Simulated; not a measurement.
## Offsets and T(E) for GaN/AlN

Wanted: offsets, T(E) and decay with thickness for GaN/AlN. The lead is GaN wurtzite(0001) and the layer set into it AlN wurtzite(0001), on a common net of side 3.22 Å (+0.0 % and +2.9 % against typed lattice constants near PBE's). Layer spacings come from each crystal relaxed along the normal on that net, and the joins take bond lengths estimated from both crystals. The first steps treat the bulk crystals alone.

Method: PBE DFT, plane waves, PAW files, in the first sound run; inputs show where later runs differ.

## 1. The starting structure

Symmetry: P6_3mc, No. 186, hexagonal system. The conventional cell has a = 3.220 Å, b = 3.220 Å, c = 4.919 Å, α = 90.00°, β = 90.00°, γ = 120.00°. Nearest to Al lie 4 N at 1.88 to 1.95 Å. Nearest to N lie 4 Al at 1.88 to 1.95 Å. Farther neighbours and most contacts between anions are not listed.

## 2. Relaxing along the normal, strain 0.0288, crystal AlN wurtzite(0001)

The crystal is held to the common net and relaxed along the normal.

input.yaml

```yaml
crystal:
  lattice:
    - [3.22, 0.0, 0.0]
    - [-1.61, 2.7886018002, 0.0]
    - [0.0, 0.0, 4.9189584665]
  atoms:
    - { symbol: Al, position: [0.3333333333, 0.6666666667, 0.0] }
    - { symbol: "N", position: [0.3333333333, 0.6666666667, 0.382] }
    - { symbol: Al, position: [0.6666666667, 0.3333333333, 0.5] }
    - { symbol: "N", position: [0.6666666667, 0.3333333333, 0.882] }
kpoints:
  mp_grid: { grid: [8, 8, 6] }
scf:
  occupations: { method: fixed }
  max_iter: 120
hamiltonian:
  xc: pbe
output: {}
relax:
  f_tol: 0.01
  max_steps: 40
  cell: { fix: [a, b, angles] }
```

Run with:

```sh
dft run input.yaml --threads 4 --pin off --max-ram 10240MiB --backend cpu --events-out ev --progress --plain --runs-dir out
```

Numbers of over 12 decimals in the logs are rounded to 6 here.

Output:

```text
Engine: dft, x86_64-unknown-linux-gnu
Pseudopotentials: kind: paw
Pseudopotential: Al, paw, valence charge 3, recommended cutoff 420 eV (normal), Al.paw
Pseudopotential: N, paw, valence charge 5, recommended cutoff 420 eV (normal), N.paw
Functional definition: PBE
  parameter kappa = 0.804
  parameter beta = 0.066725
  exchange = pbe_x(kappa = kappa, mu = beta*pi^2/3)
  correlation = pbe_c(beta = beta)
Crystal: 4 atoms, lattice volume = 44.169 Å³
Basis set: ecut = 420 eV, 881 PW (Γ), exchange–correlation on 48×48×72 points (8 copies of the dense FFT grid, shifted against one another)
Bands: 12, of which v1, the nominal top of the filled ones, is band 8 counted from 1 (7 counted from 0)
Symmetry: 12 space group operations
Space group: P63mc (ITA 186), of the structure as read, at distance tolerance 3.5e-5 Å
k-points: 40 of 384 (time reversal used)
Non-local potential: Al, projectors of the file, l = 0: 2, l = 1: 2, l = 2: 1
Non-local potential: N, projectors of the file, l = 0: 2, l = 1: 2, l = 2: 1
PAW form: soft (Blöchl's): semilocal exchange-correlation on the pseudo side does not see the compensation charge
PAW one-centre angular grid: Al, 110 points (default); XC on 64 Gauss nodes
PAW one-centre angular grid: N, 110 points (default); XC on 64 Gauss nodes
Initial density: superposition of atomic densities (neutral atoms: chi_scale 0, normalization atom), corrected by the library's trained network
Initial wavefunctions: pseudopotential atomic-orbital guess
Functional: x = pbe(κ = 0.804, μ = 0.219515), c = pbe(β = 0.066725)
SCF iter   1: F=—  HF=-1848.398421 eV  |F-HF|=—  |Δ(HF+E_count)|=         —  Δρ=9.55e-4  dr2=1.32e-4  ethr=1.77e-3  ⟨swp⟩=5.0  Hψ=2657  notcnv=0  defer=66
preconditioner: auto → none  [insulator: Δε(μ)=3.600 eV  Ē_g=12.673 eV  n_scr=8 (ndim 8)  ℏωp=22.3 eV  f_vac=0.000  ε∞_Penn≈4.1]
SCF iter   2: F=—  HF=-1848.398694 eV  |F-HF|=—  |Δ(HF+E_count)|=   2.73e-4  Δρ=4.79e-4  dr2=2.77e-5  ethr=8.28e-7  ⟨swp⟩=2.5  Hψ=1172  notcnv=0  defer=80
SCF iter   3: F=—  HF=-1848.398559 eV  |F-HF|=—  |Δ(HF+E_count)|=   1.35e-4  Δρ=1.96e-4  dr2=1.46e-5  ethr=1.73e-7  ⟨swp⟩=2.1  Hψ=803  notcnv=0  defer=66
iter 4 did not close the SCF: its close was put off for the readings that it lacked (scf_convergence_deferred on its scf_iter line)
SCF iter   4: F=-1848.398560 eV  HF=-1848.398559 eV  |F-HF|=1.64e-7  |Δ(HF+E_count)|=   7.97e-7  Δρ=2.15e-5  dr2=7.29e-8  ethr=9.12e-8  ⟨swp⟩=2.1  Hψ=723  notcnv=0  defer=79
iter 5 did not close the SCF: its close was put off for the readings that it lacked (scf_convergence_deferred on its scf_iter line)
SCF iter   5: F=-1848.398560 eV  HF=-1848.398560 eV  |F-HF|=1.26e-8  |Δ(HF+E_count)|=   1.64e-7  Δρ=6.34e-6  dr2=6.54e-9  ethr=4.56e-10  ⟨swp⟩=2.2  Hψ=723  notcnv=0  defer=80
SCF iter   6: F=-1848.398560 eV  HF=-1848.398560 eV  |F-HF|=8.53e-11  |Δ(HF+E_count)|=   1.39e-8  Δρ=4.69e-7  dr2=4.17e-11  ethr=4.09e-11  ⟨swp⟩=1.4  Hψ=1440  notcnv=0
SCF 1 converged in 6 iterations: F = -1848.398560 eV  dr2 = 4.17e-11
  greatest PAW one-centre occupation: 0.785 electrons in one spin orbital (limit 2), on the N atom at site 3 (counted from 0), in its partial waves of l = 0
relax step   1: F+E_penalty+E_count = -1848.39855961 eV  Δ(F+E_penalty+E_count) = +0.000e0 eV  max|allowed force component| = 4.831e-1 eV/Å  Δτ_max = 0.0000 Å  P = -6.469 GPa  Ω = 44.169 Å³  fix = [a, b, alpha, beta, gamma]  reactions: a -12.121, b -12.121 GPa  (6 SCF iters, dr2 threshold 1.00e-7 eV, accepted)
Crystal: 4 atoms, lattice volume = 44.246 Å³
Initial density: handed on by an earlier stage of this run
Initial wavefunctions: those handed on with the density
iter 1 solved again at ethr=3.03e-6 eV; its pass at ethr=3.10e-3 eV (dr2=4.84e-4 eV) is discarded
SCF iter   1: F=—  HF=-1848.407602 eV  |F-HF|=—  |Δ(HF+E_count)|=         —  Δρ=1.14e-3  dr2=5.55e-4  ethr=3.03e-6  ⟨swp⟩=2.9  Hψ=2751  notcnv=0  defer=40
automatic band count: iteration 1 solves 11 bands in place of 12: the levels show a gap, and the empty bands left out lie too high to hold charge; the band table lists the bands solved (type scf.n_extra_bands for more)
preconditioner: auto → none  [insulator: Δε(μ)=3.554 eV  Ē_g=12.097 eV  n_scr=8 (ndim 8)  ℏωp=22.3 eV  f_vac=0.000  ε∞_Penn≈4.4]
SCF iter   2: F=—  HF=-1848.407400 eV  |F-HF|=—  |Δ(HF+E_count)|=   2.02e-4  Δρ=4.15e-4  dr2=5.45e-5  ethr=3.03e-6  ⟨swp⟩=2.0  Hψ=746  notcnv=0  defer=33
SCF iter   3: F=—  HF=-1848.407156 eV  |F-HF|=—  |Δ(HF+E_count)|=   2.44e-4  Δρ=1.82e-4  dr2=1.20e-5  ethr=3.41e-7  ⟨swp⟩=2.0  Hψ=705  notcnv=0
SCF iter   4: F=-1848.407153 eV  HF=-1848.407153 eV  |F-HF|=2.10e-8  |Δ(HF+E_count)|=   2.97e-6  Δρ=4.68e-5  dr2=3.58e-7  ethr=2.50e-9  ⟨swp⟩=3.0  Hψ=1891  notcnv=0
SCF 2 converged in 4 iterations: F = -1848.407153 eV  dr2 = 3.58e-7
relax step   2: F+E_penalty+E_count = -1848.40715300 eV  Δ(F+E_penalty+E_count) = -8.593e-3 eV  max|allowed force component| = 3.456e-1 eV/Å  Δτ_max = 0.0042 Å  P = -6.957 GPa  Ω = 44.246 Å³  energy of the carried Pulay correction = -2.236e-4 eV  fix = [a, b, alpha, beta, gamma]  reactions: a -12.002, b -12.002 GPa  (4 SCF iters, dr2 threshold 4.00e-7 eV, accepted)
Crystal: 4 atoms, lattice volume = 44.273 Å³
iter 1 solved again at ethr=1.50e-5 eV; its pass at ethr=3.10e-3 eV (dr2=2.41e-3 eV) is discarded
SCF iter   1: F=—  HF=-1848.418181 eV  |F-HF|=—  |Δ(HF+E_count)|=         —  Δρ=2.47e-3  dr2=2.67e-3  ethr=1.50e-5  ⟨swp⟩=1.1  Hψ=2591  notcnv=0  defer=35
automatic band count: iteration 1 solves 11 bands in place of 12: the levels show a gap, and the empty bands left out lie too high to hold charge; the band table lists the bands solved (type scf.n_extra_bands for more)
preconditioner: auto → none  [insulator: Δε(μ)=3.465 eV  Ē_g=12.098 eV  n_scr=8 (ndim 8)  ℏωp=22.3 eV  f_vac=0.000  ε∞_Penn≈4.4]
SCF iter   2: F=—  HF=-1848.417196 eV  |F-HF|=—  |Δ(HF+E_count)|=   9.85e-4  Δρ=8.78e-4  dr2=2.50e-4  ethr=1.50e-5  ⟨swp⟩=2.9  Hψ=824  notcnv=0  defer=40
SCF iter   3: F=—  HF=-1848.416904 eV  |F-HF|=—  |Δ(HF+E_count)|=   2.92e-4  Δρ=3.03e-4  dr2=2.94e-5  ethr=1.56e-6  ⟨swp⟩=2.1  Hψ=680  notcnv=0  defer=11
SCF iter   4: F=—  HF=-1848.416899 eV  |F-HF|=—  |Δ(HF+E_count)|=   4.93e-6  Δρ=1.15e-4  dr2=3.89e-6  ethr=1.84e-7  ⟨swp⟩=2.0  Hψ=719  notcnv=0  defer=5
SCF iter   5: F=-1848.416899 eV  HF=-1848.416899 eV  |F-HF|=7.24e-8  |Δ(HF+E_count)|=   4.59e-7  Δρ=2.79e-5  dr2=2.23e-7  ethr=2.50e-9  ⟨swp⟩=2.0  Hψ=1690  notcnv=0
SCF 3 converged in 5 iterations: F = -1848.416899 eV  dr2 = 2.23e-7
relax step   3: F+E_penalty+E_count = -1848.41689887 eV  Δ(F+E_penalty+E_count) = -9.746e-3 eV  max|allowed force component| = 3.468e-2 eV/Å  Δτ_max = 0.0128 Å  P = -7.475 GPa  Ω = 44.273 Å³  energy of the carried Pulay correction = -3.030e-4 eV  fix = [a, b, alpha, beta, gamma]  reactions: a -11.379, b -11.379 GPa  (5 SCF iters, dr2 threshold 4.00e-7 eV, accepted)
[...]
relax step   4: F+E_penalty+E_count = -1848.41699194 eV  Δ(F+E_penalty+E_count) = -9.307e-5 eV  max|allowed force component| = 2.996e-3 eV/Å  Δτ_max = 0.0014 Å  P = -7.535 GPa  Ω = 44.280 Å³  energy of the carried Pulay correction = -3.217e-4 eV  fix = [a, b, alpha, beta, gamma]  reactions: a -11.315, b -11.315 GPa  (4 SCF iters, dr2 threshold 2.78e-7 eV, accepted)
[...]
relax step   5: F+E_penalty+E_count = -1848.41728933 eV  Δ(F+E_penalty+E_count) = -2.974e-4 eV  max|allowed force component| = 2.910e-3 eV/Å  Δτ_max = 0.0000 Å  P = -7.519 GPa  Ω = 44.280 Å³  fix = [a, b, alpha, beta, gamma]  reactions: a -11.309, b -11.309 GPa  stress off target by 6.06e-2 GPa on what of the cell is left free  SCF on the basis re-selected at this cell (its energy is not comparable with the rows above)  (5 SCF iters)
[...]
relax step   6: F+E_penalty+E_count = -1848.41727264 eV  Δ(F+E_penalty+E_count) = +1.669e-5 eV  max|allowed force component| = 6.308e-5 eV/Å  Δτ_max = 0.0001 Å  P = -7.543 GPa  Ω = 44.286 Å³  energy of the carried Pulay correction = -1.812e-5 eV  fix = [a, b, alpha, beta, gamma]  reactions: a -11.313, b -11.313 GPa  (4 SCF iters, dr2 threshold 9.18e-9 eV, accepted)
iter 1 solved again at ethr=7.59e-9 eV; its pass at ethr=3.10e-3 eV (dr2=1.22e-6 eV) is discarded
SCF iter   1: F=—  HF=-1848.417529 eV  |F-HF|=—  |Δ(HF+E_count)|=         —  Δρ=5.22e-6  dr2=3.16e-9  ethr=7.59e-9  ⟨swp⟩=3.2  Hψ=4057  notcnv=0  defer=79
preconditioner: auto → none  [insulator: Δε(μ)=3.470 eV  Ē_g=12.656 eV  n_scr=8 (ndim 8)  ℏωp=22.3 eV  f_vac=0.000  ε∞_Penn≈4.1]
SCF iter   2: F=—  HF=-1848.417288 eV  |F-HF|=—  |Δ(HF+E_count)|=   2.41e-4  Δρ=3.19e-6  dr2=1.46e-9  ethr=1.98e-11  ⟨swp⟩=3.3  Hψ=1086  notcnv=0  defer=79
SCF iter   3: F=—  HF=-1848.417288 eV  |F-HF|=—  |Δ(HF+E_count)|=  6.14e-10  Δρ=2.03e-6  dr2=5.72e-10  ethr=9.14e-12  ⟨swp⟩=1.0  Hψ=480  notcnv=0  defer=79
SCF iter   4: F=-1848.417288 eV  HF=-1848.417288 eV  |F-HF|=3.64e-12  |Δ(HF+E_count)|=  5.06e-10  Δρ=1.57e-7  dr2=3.42e-12  ethr=1.00e-12  ⟨swp⟩=2.3  Hψ=1761  notcnv=0
SCF 7 converged in 4 iterations: F = -1848.417288 eV  dr2 = 3.42e-12
relax step   7: F+E_penalty+E_count = -1848.41728795 eV  Δ(F+E_penalty+E_count) = -1.531e-5 eV  max|allowed force component| = 5.617e-5 eV/Å  Δτ_max = 0.0000 Å  P = -7.543 GPa  Ω = 44.286 Å³  fix = [a, b, alpha, beta, gamma]  reactions: a -11.313, b -11.313 GPa  stress off target by 1.71e-3 GPa on what of the cell is left free  SCF on the basis re-selected at this cell (its energy is not comparable with the rows above)  (4 SCF iters)
basis re-selected at this cell: Δ(F+E_penalty+E_count) = -1.531e-5 eV, ΔP = +0.000 GPa vs the last step (what re-selecting the basis moved, of the pressure what is left beyond the Pulay correction that the steps carried, after the strain that the cell walked since its last selection, with what the two solves' SCF thresholds leave and, on support functions, any second-order correction that the steps lacked; it is no m [...]
SCF converged after 4 iterations
Free energy (F): -1848.417288 eV
Harris-Foulkes:  -1848.417288 eV  (|F-HF|=3.64e-12)
Internal energy: -1848.417288 eV  (E = F + TS)
E sigma→0 (E₀):  -1848.417288 eV
Fermi energy:    6.784317 eV
--- Per-component energies (eV) ---
  E_band       = 22.850250
  E_kinetic    = 313.876393
  E_local      = -459.081829  (includes V_loc(G=0)·N_el)
  E_nonlocal   = 109.726524
  E_hartree    = 159.044054
  E_xc         = -202.238928
  E_vxc        = -214.078664  (∫ρ·V_xc dr)
  E_paw        = -1189.488636  (= ΣΔE_a)
  E_vpaw       = -45.680480  (= ΣTr[D̂ρ^β])
  E_aug_tail   = 0.000197  (compensation charges beyond the density's cutoff)
  E_ewald      = -580.255063
  E_smearing   = -0.000000  (= −TS)
  E_closure    = -0.000000  (closes the sum)
  Σ components = -1848.417288   (vs F -1848.417288, Δ=0.00e0)
--- Forces (eV/Å), atoms counted from 1 ---
  atom   1  Al    -0.00000000    -0.00000000    -0.00005898
  atom   2  N      0.00000000     0.00000000     0.00005337
  atom   3  Al     0.00000000     0.00000000    -0.00005898
  atom   4  N     -0.00000000    -0.00000000     0.00005337
  max |Σ_I F_I| component: 1.12e-5 eV/Å
--- Stress (GPa, compression-positive) ---
      -11.313053       0.000000      -0.000000
        0.000000     -11.313053       0.000000
       -0.000000       0.000000      -0.001707
  P = ⅓ Tr σ = -7.5426 GPa (-75.426 kbar)
--- Relaxed structure (5 steps of the walk, 5 accepted, 2 SCFs on fresh bases) ---
  F+E_penalty+E_count = -1848.41728795 eV   max|allowed force component| = 5.617e-5 eV/Å   (the final SCF, on the basis selected at the relaxed cell)
  cell:  # Å, volume = 44.2859 Å³
    - [3.220000, 0, 0.0]
    - [-1.610000, 2.788602, 0.0]
    - [0.0, 0.0, 4.932003]
  atoms:
    - { symbol: Al, position: [0.333333, 0.666667, -0.00373539] }
    - { symbol: N, position: [0.333333, 0.666667, 0.385735] }
    - { symbol: Al, position: [0.666667, 0.333333, 0.496265] }
    - { symbol: N, position: [0.666667, 0.333333, 0.885735] }
```

Elapsed: 1.7 s, on 4 threads of Intel Xeon 6975P-C (Granite Rapids), shared host; peak memory 0.4 GiB; 5.4 s of CPU time.

Relaxation path:

```csv
step,energy less that of the first step (eV),largest force component (eV/Å),pressure (GPa),volume (Å³)
1,0.0000,0.4831,-6.47,44.17
2,-0.0086,0.3456,-6.96,44.25
3,-0.0183,0.0347,-7.48,44.27
4,-0.0184,0.0030,-7.53,44.28
5*,-0.0187,0.0029,-7.52,44.28
6,-0.0187,0.0001,-7.54,44.29
7*,-0.0187,0.0001,-7.54,44.29
```

Relaxation steps marked * repeat the geometry before them on a plane-wave basis chosen anew for their cell, so energy and pressure can jump there.

The run keeps the 12 symmetry operations that it works with, so distortions that break them were not tested.

```csv
"conventional cell, symmetrised",before,after,change
a (Å),3.220,3.220,+0.0 %
b (Å),3.220,3.220,+0.0 %
c (Å),4.919,4.932,+0.3 %
volume (Å³/atom),11.04,11.07,+0.3 %
```

The atoms that moved most (Å, as changes of fractional coordinates times the final cell):

```csv
atom,dx,dy,dz,length
N4,0.000,0.000,0.018,0.018
Al1,0.000,0.000,-0.018,0.018
Al3,0.000,0.000,-0.018,0.018
N2,0.000,0.000,0.018,0.018
```

The relaxed structure:

```xyz
4
Lattice="3.2200 0.0000 0.0000 -1.6100 2.7886 0.0000 0.0000 0.0000 4.9320" Properties=species:S:1:pos:R:3 pbc="T T T"
Al    0.0000    1.8591   -0.0184
N     0.0000    1.8591    1.9024
Al    1.6100    0.9295    2.4476
N     1.6100    0.9295    4.3685
```

Numbers from this step:

- free energy: -1848.4173 eV
- Fermi energy: 6.784 eV
- pressure: -7.543 GPa

The relaxation ends with a largest force component of 5.6e-5 eV/Å.

## 3. The bulk crystal and its band edges, strain 0.0288, crystal AlN wurtzite(0001)

The band edges of this cell are searched, off the mesh as well.

input.yaml

```yaml
crystal:
  lattice:
    - [3.22, 0.0, 0.0]
    - [-1.61, 2.7886018002, 0.0]
    - [0.0, 0.0, 4.9320034801]
  atoms:
    - { symbol: Al, position: [0.3333333333, 0.6666666667, -0.0037353947] }
    - { symbol: "N", position: [0.3333333333, 0.6666666667, 0.3857353947] }
    - { symbol: Al, position: [0.6666666667, 0.3333333333, 0.4962646053] }
    - { symbol: "N", position: [0.6666666667, 0.3333333333, 0.8857353947] }
kpoints:
  mp_grid: { grid: [12, 12, 6] }
  band_path: { path: [VBM, CBM], npoints: 24 }
scf:
  occupations: { method: fixed }
  max_iter: 120
hamiltonian:
  xc: pbe
output:
  eigenvalues: true
checkpoint:
  write: AlN.run
  compress: false
  write_wavefunctions: false
```

Output:

```text
[...]
Crystal: 4 atoms, lattice volume = 44.286 Å³
Basis set: ecut = 420 eV, 881 PW (Γ)
Bands: 12, of which v1, the nominal top of the filled ones, is band 8 counted from 1 (7 counted from 0)
Symmetry: 12 space group operations
[...]
k-points: 76 of 864 (time reversal used)
[...]
SCF iter   1: F=—  HF=-1848.417220 eV  |F-HF|=—  |Δ(HF+E_count)|=         —  Δρ=9.58e-4  dr2=1.38e-4  ethr=1.77e-3  ⟨swp⟩=5.1  Hψ=5059  notcnv=0  defer=121
[...]
SCF iter   6: F=-1848.417589 eV  HF=-1848.417589 eV  |F-HF|=1.73e-10  |Δ(HF+E_count)|=   1.23e-8  Δρ=6.51e-7  dr2=8.87e-11  ethr=3.72e-11  ⟨swp⟩=3.7  Hψ=4950  notcnv=0
SCF 1 converged in 6 iterations: F = -1848.417589 eV  dr2 = 8.87e-11
[...]
NSCF: frozen V_eff on 28 k-points
[...]
SCF converged after 6 iterations
Free energy (F): -1848.417589 eV
[...]
Internal energy: -1848.417589 eV  (E = F + TS)
E sigma→0 (E₀):  -1848.417589 eV
Fermi energy:    6.784214 eV
[...]
--- Band table (eV; the first three rows and the last of 76) ---
  k-point 0: bands = [... 4 lower, 5.5088, 6.2712, 6.2712, 6.7842, 10.2541, 12.3362, 16.8823, 16.8823]
  k-point 1: bands = [... 4 lower, 5.5566, 6.1715, 6.2168, 6.2168, 10.7629, 12.4325, 16.7931, 16.8461]
  k-point 2: bands = [... 4 lower, 5.6899, 5.6899, 6.0715, 6.0715, 11.6893, 12.5873, 16.4600, 16.8941]
  k-point 75: bands = [... 4 lower, 2.9127, 2.9127, 5.9675, 5.9675, 13.9749, 13.9749, 14.2040, 14.2040]
```

Run time: 0.91 s. Hardware: 4 threads; peak memory 0.37 GiB.

Reading the cycles: dr2 is the Hartree energy of the density residual (eV), the measure of convergence; HF is the Harris–Foulkes estimate of the energy, which meets the free energy F at convergence.

This step gave:

```
free energy         : -1848.4176 eV
gap on the k-mesh   : 3.470 eV
gap on path         : 3.470 eV, by band count; negative where bands overlap
edge places on path : 0, 0 1/A along the path
```

Levels at VBM (eV): -5.81, -1.28, -1.28, -0.51, -0.51, 0.00, 3.47, 5.55.

The searched edges give 3.47 eV, as on the mesh.

(Part 1 of 4 ends here.)

[Logs are printed without paths, hosts, clocks, repeated set-up lines and the standing remarks that a program may print on its own settings, such as how far it seeks lower states.]

[Hosts, paths, dates, database ids (printed as entryN), source tags and the programs' standing remarks are cut or masked in the printed files.]
